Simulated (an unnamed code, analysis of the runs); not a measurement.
# From contact to tunnelling in a linear Pt chain, part 4 of 4

How fast does the current decay across a gap in a linear Pt chain?

unnamed code; DFT PBE, plane waves, PAW; relaxation of a chain's period (the session's first sound run).

So far, transmission at the energy nearest the Fermi level, one spin: step 4 (transmission, stretch of the bond -0.2 Å, k-mesh 1×1×5) 3.93; step 8 (stretch of the bond 1.2 Å) 1.08; step 9 (stretch of the bond 1.8 Å, k-mesh 1×1×4) 0.355; step 11 (stretch of the bond 2.5 Å, k-mesh 1×1×4) 0.0808; step 12 (stretch of the bond 3.3 Å, k-mesh 1×1×4) 0.0132.

## 13. Transmission, stretch of the bond 4.2 Å, k-mesh 1×1×4

Level of this step: DFT PBE, plane waves, PAW; transmission of a junction in a chain (unnamed code).

The bond is now opened by 4.2 Å, the other bonds kept.

The cell differs from the one that the last finished run ended in (c 31.518 → 32.418 Å).

File input.yaml:

```yaml
crystal:
  lattice:
    - [7.5, 0.0, 0.0]
    - [0.0, 7.5, 0.0]
    - [0.0, 0.0, 32.4181942054]
  atoms:
    - { symbol: Pt, position: [0.5, 0.5, 0.0] }
    - { symbol: Pt, position: [0.5, 0.5, 0.072536927] }
    - { symbol: Pt, position: [0.5, 0.5, 0.145073854] }
    - { symbol: Pt, position: [0.5, 0.5, 0.217610781] }
    - { symbol: Pt, position: [0.5, 0.5, 0.290147708] }
    - { symbol: Pt, position: [0.5, 0.5, 0.362684635] }
    - { symbol: Pt, position: [0.5, 0.5, 0.564778439] }
    - { symbol: Pt, position: [0.5, 0.5, 0.637315365] }
    - { symbol: Pt, position: [0.5, 0.5, 0.709852292] }
    - { symbol: Pt, position: [0.5, 0.5, 0.782389219] }
    - { symbol: Pt, position: [0.5, 0.5, 0.854926146] }
    - { symbol: Pt, position: [0.5, 0.5, 0.927463073] }
kpoints:
  mp_grid: { grid: [1, 1, 4] }
scf:
  occupations: { method: fermi_dirac, width: 0.05 }
hamiltonian:
  xc: pbe
output:
  transmission:
    e_range: [-2, 2]
    de: 0.035
    kmesh: [1, 1]
    reduced_basis: true
    leads: [[11, 0]]
  dos: { projected: true, e_range: [-4, 3] }
  write_potential: true
  write_density: true
  volumetric_format: npy
```

The run is started by

```
dft run input.yaml --threads 4 --pin off --max-ram 8192MiB --backend cpu --events-out ev --progress --plain --runs-dir out
```

Numbers of over 12 decimals in the logs are rounded to 6 here.

What it wrote:

```text
[...]
Crystal: 12 atoms, lattice volume = 1823.523 Å³
Basis set: ecut = 420 eV, 35637 PW (Γ)
Bands: 130, of which v1, the nominal top of the filled ones, is band 108 counted from 1 (107 counted from 0)
Symmetry: 16 space group operations
[...]
k-points: 3 of 4
[...]
basis      : 497 plane waves across, 40 finite elements along
  points     : 1, standing for a mesh of 1 x 1
[...]
filled         : 38.9 meV under the level at which it is neutral
    channels       : 4.000000e0 a spin
[...]
junction   : crystal 0 to crystal 0, -0.48 to 29.59 Å
    transmission   : 1.604032e-3 a spin
[...]
conductance    : 2.2345e11 S/m² at 300 K (2.2371e11 on every other energy)
[...]
resistance     : 4.4734e0 Ω µm² beyond half of each lead's own
[key lines of the parts left out:]
SCF converged after 16 iterations
Free energy (F): -150243.084261 eV
Fermi energy:    -3.094357 eV
```

Elapsed: 45 s, on 4 threads of Intel Xeon Platinum 8488C (Sapphire Rapids), shared host; peak memory 3.3 GiB.

Transmission, one spin against energy, zero at the Fermi level:

| energy (eV) | transmission, one spin |
| --- | --- |
| -2.00 | 2.9e-5 |
| -1.90 | 3.4e-5 |
| -1.79 | 4.5e-5 |
| -1.69 | 6.4e-5 |
| -1.58 | 8.2e-5 |
| -1.48 | 1.1e-4 |
| -1.37 | 1.5e-4 |
| -1.23 | 2.2e-4 |
| -1.12 | 2.5e-4 |
| -1.02 | 2.8e-4 |
| -0.92 | 3.0e-4 |
| -0.81 | 3.4e-4 |
| -0.70 | 4.0e-4 |
| -0.60 | 5.1e-4 |
| -0.49 | 6.7e-4 |
| -0.39 | 8.7e-4 |
| -0.28 | 0.00108 |
| -0.18 | 0.00128 |
| -0.07 | 0.00146 |
| -0.01 | 0.00160 |
| 0.07 | 0.00178 |
| 0.17 | 0.00204 |
| 0.28 | 0.00213 |
| 0.38 | 0.00207 |
| 0.48 | 0.00214 |
| 0.59 | 0.00225 |
| 0.69 | 0.00239 |
| 0.80 | 0.00256 |
| 0.91 | 0.00278 |
| 1.01 | 0.00304 |
| 1.11 | 0.00336 |
| 1.22 | 0.00373 |
| 1.36 | 0.00434 |
| 1.47 | 0.00489 |
| 1.57 | 0.00554 |
| 1.68 | 0.00630 |
| 1.78 | 0.00720 |
| 1.89 | 0.00827 |
| 1.99 | 0.00953 |

The conductance is 0.00162 G₀, with 4 channels a spin open in the lead. The conductance is 0.12 times that of the last run that gave one. The lead's Hamiltonian steps by 22.8 meV, which the program lets pass, though it counts in the error estimate. The largest term of the program's error estimate is 6 %.

## 14. Comparing the runs

Times are for 4 threads of Intel Xeon Platinum 8488C (Sapphire Rapids), shared host. The series side by side:

| no. | stretch of the bond (Å) | conductance at 300 K (G₀) | time | memory (GiB) |
| --- | --- | --- | --- | --- |
| 1 | -0.2 | 3.926 | 45 s | 2.9 |
| 2 | 0.3 | 3.724 | 32 s | 2.9 |
| 3 | 0.7 | 2.478 | 31 s | 3.0 |
| 4 | 1.2 | 1.082 | 33 s | 3.0 |
| 5 | 1.8 | 0.3559 | 35 s | 3.1 |
| 6 | 2.5 | 0.08130 | 40 s | 3.1 |
| 7 | 3.3 | 0.01334 | 41 s | 3.2 |
| 8 | 4.2 | 0.001622 | 45 s | 3.3 |

The runs together. Table of transmission by energy, zero at the Fermi level:

| energy (eV) | -0.2 | 0.3 | 1.2 | 1.8 | 3.3 | 4.2 |
| --- | --- | --- | --- | --- | --- | --- |
| -2.0000 | 2.66 | 2.21 | 0.213 | 0.0369 | 4.2e-4 | 2.9e-5 |
| -1.7550 | 2.94 | 2.40 | 0.315 | 0.0625 | 9.7e-4 | 7.8e-5 |
| -1.5100 | 4.37 | 2.65 | 0.366 | 0.0771 | 0.00122 | 1.0e-4 |
| -1.2650 | 5.61 | 3.10 | 0.463 | 0.113 | 0.00224 | 2.0e-4 |
| -1.0550 | 5.75 | 3.52 | 0.505 | 0.128 | 0.00284 | 2.7e-4 |
| -0.9850 | 5.74 | 3.71 | 0.517 | 0.130 | 0.00294 | 2.8e-4 |
| -0.7400 | 5.27 | 4.45 | 0.591 | 0.151 | 0.00370 | 3.8e-4 |
| -0.6000 | 4.61 | 5.37 | 0.668 | 0.182 | 0.00486 | 5.1e-4 |
| -0.4950 | 4.60 | 3.97 | 0.750 | 0.216 | 0.00619 | 6.7e-4 |
| -0.2500 | 3.90 | 3.60 | 0.924 | 0.301 | 0.0101 | 0.00115 |
| -0.0050 | 3.93 | 3.73 | 1.08 | 0.355 | 0.0132 | 0.00160 |
| 0.1000 | 3.93 | 3.74 | 1.11 | 0.374 | 0.0150 | 0.00187 |
| 0.2400 | 3.90 | 3.58 | 1.05 | 0.385 | 0.0165 | 0.00212 |
| 0.4850 | 2.92 | 2.74 | 0.929 | 0.360 | 0.0163 | 0.00214 |
| 0.7650 | 2.73 | 2.28 | 0.761 | 0.338 | 0.0178 | 0.00250 |
| 1.0100 | 1.000 | 0.995 | 0.705 | 0.343 | 0.0204 | 0.00304 |
| 1.2550 | 1.000 | 0.995 | 0.721 | 0.366 | 0.0244 | 0.00387 |
| 1.5000 | 1.000 | 0.996 | 0.743 | 0.397 | 0.0302 | 0.00509 |
| 1.7450 | 1.000 | 0.996 | 0.769 | 0.435 | 0.0381 | 0.00689 |

## 15. Fit

This step: exponential fit of the tunnelling conductance (analysis of the runs above).

A straight line through the logarithm tests for exponential decay.

Table of conductance of the junction by stretch of one bond:

| stretch of one bond (Å) | conductance of the junction (G₀) |
| --- | --- |
| 1.800 | 0.356 |
| 2.500 | 0.0813 |
| 3.300 | 0.0133 |
| 4.200 | 0.00162 |

Least-squares line through the logarithm of the conductance of the junction (ln values against stretch of one bond). The fit:

| slope | intercept | r.m.s. residual | points |
| --- | --- | --- | --- |
| -2.25 | 3.068 | 0.04525 | 4 |

By hand, from the two widest gaps: β = ln(0.0133 / 0.00162) / 0.9 Å = 2.34 per Å. With G ∝ exp(−2κd), κ = 1.170 Å⁻¹, and a flat barrier of ħ²κ²/2m = 3.81 eV·Å² × κ² = 5.22 eV would give it.

## 16. A varied input: output.transmission.reduced_basis = false

This step: DFT PBE, plane waves, PAW; transmission of a junction in a chain; changed: output.transmission.reduced_basis = false (unnamed code).

The atoms of the transmission run (1.2 Å) are kept and the input is varied, to see whether the result depends on it.

File input.yaml:

```yaml
crystal:
  lattice:
    - [7.5, 0.0, 0.0]
    - [0.0, 7.5, 0.0]
    - [0.0, 0.0, 29.4181942054]
  atoms:
    - { symbol: Pt, position: [0.5, 0.5, 0.0] }
    - { symbol: Pt, position: [0.5, 0.5, 0.079934076] }
    - { symbol: Pt, position: [0.5, 0.5, 0.159868153] }
    - { symbol: Pt, position: [0.5, 0.5, 0.239802229] }
    - { symbol: Pt, position: [0.5, 0.5, 0.319736306] }
    - { symbol: Pt, position: [0.5, 0.5, 0.399670382] }
    - { symbol: Pt, position: [0.5, 0.5, 0.520395541] }
    - { symbol: Pt, position: [0.5, 0.5, 0.600329618] }
    - { symbol: Pt, position: [0.5, 0.5, 0.680263694] }
    - { symbol: Pt, position: [0.5, 0.5, 0.760197771] }
    - { symbol: Pt, position: [0.5, 0.5, 0.840131847] }
    - { symbol: Pt, position: [0.5, 0.5, 0.920065924] }
kpoints:
  mp_grid: { grid: [1, 1, 5] }
scf:
  occupations: { method: fermi_dirac, width: 0.05 }
hamiltonian:
  xc: pbe
output:
  transmission:
    e_range: [-2, 2]
    de: 0.035
    kmesh: [1, 1]
    reduced_basis: false
    leads: [[11, 0]]
  dos: { projected: true, e_range: [-4, 3] }
  write_potential: true
  write_density: true
  volumetric_format: npy
```

What it wrote:

```text
[...]
Crystal: 12 atoms, lattice volume = 1654.773 Å³
Basis set: ecut = 420 eV, 32451 PW (Γ)
Bands: 130, of which v1, the nominal top of the filled ones, is band 108 counted from 1 (107 counted from 0)
Symmetry: 16 space group operations
[...]
k-points: 3 of 5
[...]
SCF iter   1: F=—  HF=-150243.613041 eV  |F-HF|=—  |Δ(HF+E_count)|=         —  Δρ=1.13e-2  dr2=1.81e1  ethr=1.77e-3  ⟨swp⟩=6.3  Hψ=1431  notcnv=0  defer=7
[...]
SCF iter  13: F=-150243.395778 eV  HF=-150243.395778 eV  |F-HF|=1.21e-8  |Δ(HF+E_count)|=   1.67e-7  Δρ=1.27e-6  dr2=5.25e-8  ethr=4.63e-11  ⟨swp⟩=11.0  Hψ=1237  notcnv=0
SCF 1 converged in 13 iterations: F = -150243.395778 eV  dr2 = 5.25e-8
[...]
transmission: 8 of 51 steps passed
transmission: 12 of 51 steps passed
[...]
transmission: 51 of 51 steps passed
[...]
SCF converged after 13 iterations
Free energy (F): -150243.395778 eV
[...]
Internal energy: -150243.182494 eV  (E = F + TS)
E sigma→0 (E₀):  -150243.289136 eV
Entropy (-TS):   -0.213285 eV (-17.774 meV/atom)
Fermi energy:    -2.909649 eV
[...]
--- Band table (eV) ---
  k-point 0: bands = [... 104 lower, -3.3089, -3.2610, -2.9342, -2.8695, -2.8695, -2.7797, -2.6130, -2.5388, ... 18 higher]
  k-point 1: bands = [... 104 lower, -3.3095, -3.2153, -2.9533, -2.9144, -2.9144, -2.7677, -2.6168, -2.5379, ... 18 higher]
  k-point 2: bands = [... 104 lower, -3.2924, -3.0968, -2.9866, -2.9841, -2.9841, -2.7763, -2.7481, -2.6183, ... 18 higher]
--- Transmission ---
  basis      : 497 plane waves across, 51 finite elements along
  points     : 1, standing for a mesh of 1 x 1
[...]
filled         : 36.7 meV under the level at which it is neutral
    channels       : 4.000000e0 a spin
[...]
junction   : crystal 0 to crystal 0, -0.48 to 26.59 Å
    transmission   : 1.082905e0 a spin
    conductance    : 1.4906e14 S/m² at 300 K (1.4909e14 on every other energy)
[...]
resistance     : 4.8936e-3 Ω µm² beyond half of each lead's own
```

Wall time 3.4 min (4 threads); peak memory 3.3 GiB; 13 min of CPU time.

This step gave:

| Quantity | Value |
| --- | --- |
| energy at zero smearing | -150243.2891 eV |
| transmission at the energy nearest the Fermi level, one spin | 1.083 |
| step of the lead's Hamiltonian | 6.7 meV |
| conductance of the junction | 1.082 G₀ |

Transmission, one spin against energy, zero at the Fermi level:

| energy (eV) | transmission, one spin |
| --- | --- |
| -2.000 | 0.213 |
| -1.895 | 0.233 |
| -1.790 | 0.270 |
| -1.685 | 0.299 |
| -1.615 | 0.323 |
| -1.510 | 0.366 |
| -1.405 | 0.411 |
| -1.300 | 0.452 |
| -1.195 | 0.481 |
| -1.090 | 0.500 |
| -0.985 | 0.517 |
| -0.915 | 0.533 |
| -0.810 | 0.565 |
| -0.705 | 0.607 |
| -0.600 | 0.668 |
| -0.495 | 0.750 |
| -0.390 | 0.820 |
| -0.285 | 0.899 |
| -0.215 | 0.948 |
| -0.110 | 1.02 |
| -0.005 | 1.08 |
| 0.100 | 1.11 |
| 0.205 | 1.07 |
| 0.310 | 1.02 |
| 0.415 | 0.969 |
| 0.485 | 0.929 |
| 0.590 | 0.863 |
| 0.695 | 0.798 |
| 0.800 | 0.746 |
| 0.905 | 0.710 |
| 1.010 | 0.705 |
| 1.115 | 0.711 |
| 1.185 | 0.716 |
| 1.290 | 0.724 |
| 1.395 | 0.733 |
| 1.500 | 0.743 |
| 1.605 | 0.754 |
| 1.710 | 0.765 |
| 1.815 | 0.776 |
| 1.885 | 0.784 |

It took 3.4 min against 33 s for the run it varies, and the conductance is 1.08 G₀ against 1.08 G₀.

The transmission at the energy nearest the Fermi level, one spin, channels at the energy nearest the Fermi level, one spin, step of the lead's Hamiltonian and conductance of the lead as this run defines it stay within 0.2 % plus 0.001 of the run it varies.

## 17. Outcome

| Property | Result |
| --- | --- |
| conductance, bond stretched by -0.2 Å | 3.93 G₀ |
| conductance, bond stretched by 0.3 Å | 3.72 G₀ |
| conductance, bond stretched by 0.7 Å | 2.48 G₀ |
| conductance, bond stretched by 1.2 Å | 1.08 G₀ |
| conductance, bond stretched by 1.8 Å | 0.356 G₀ |
| conductance, bond stretched by 2.5 Å | 0.0813 G₀ |
| conductance, bond stretched by 3.3 Å | 0.0133 G₀ |
| conductance, bond stretched by 4.2 Å | 0.00162 G₀ |
| mean slope of −ln G over the 4 widest gaps | 2.25 per Å, one decade in 1.02 Å |

**Reading.** The conductance falls from 3.93 G₀ to 0.00162 G₀ as the bond goes from -0.2 to 4.2 Å of stretch. The fit over the 4 widest gaps begins near contact or bends, so its slope of 2.25 per Å is a mean and no vacuum decay constant. The other bonds were kept at the relaxed length, so the jump to contact of a real chain is absent. Transport is coherent and elastic here: the atoms are frozen, so scattering by vibrations plays no part. Spin-orbit coupling is left out, which matters for the bands of heavy atoms. A junction with open d shells ran without spin, and none was tried there; atoms at the junction may want a moment. The lead's cell of one atom keeps the chain straight and evenly spaced; a zigzag or dimerised form may lie lower.

[Logs are printed without paths, hosts, clocks, repeated set-up lines and the standing remarks that a program may print on its own settings, such as how far it seeks lower states.]

[Hosts, paths, dates, database ids (printed as entryN), source tags and the programs' standing remarks are cut or masked in the printed files.]
